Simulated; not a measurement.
Records of electronic-structure calculations.

```cif
data_lasc2si2
_symmetry_space_group_name_H-M 'I4/mmm'
_symmetry_Int_Tables_number 139
_cell_length_a 4.3730
_cell_length_b 4.3730
_cell_length_c 11.9008
_cell_angle_alpha 90.000
_cell_angle_beta 90.000
_cell_angle_gamma 90.000
_cell_volume 227.58
loop_
_atom_site_label
_atom_site_type_symbol
_atom_site_symmetry_multiplicity
_atom_site_Wyckoff_symbol
_atom_site_fract_x
_atom_site_fract_y
_atom_site_fract_z
_atom_site_occupancy
La1 La 2 a 0.00000 0.00000 0.00000 1
Sc1 Sc 4 d 0.00000 0.50000 0.25000 1
Si1 Si 4 e 0.00000 0.00000 0.39589 1
_calc_subject 'A hypothetical structure for LaSc2Si2'
_calc_method 'DFT, r2SCAN, plane-wave PAW, default files, scalar-relativistic, no spin, cell and ions relaxed at zero pressure (and 1 further level or step)'
_calc_program 'unnamed code'
_calc_settings_of_one_run 'cutoff 500 eV, 9×9×9 k-mesh, Fermi-Dirac occupations, smearing width 0.05 eV'
_calc_cost '2 runs, 74 s in all on 4 threads of Arm Neoverse V1, shared host (the runs of this entry)'
_calc_notes 'Bands cross the Fermi level, so it is a metal or semimetal at this level. The electron count is odd, which forces that without spin polarisation or a larger cell. Spin-orbit coupling is left out, which can matter for elements this heavy.'
_calc_space_group_relaxed 'I4/mmm'
_calc_conventional_cell 'a = 4.373, b = 4.373, c = 11.901 Å; α = 90.0°, β = 90.0°, γ = 90.0°'
_calc_volume_per_atom '22.76 Å³ (guess 20.76)'
```

[Logs are printed without paths, hosts, clocks, repeated set-up lines and the standing remarks that a program may print on its own settings, such as how far it seeks lower states.]

[Hosts, paths, dates, database ids (printed as entryN), source tags and the programs' standing remarks are cut or masked in the printed files.]
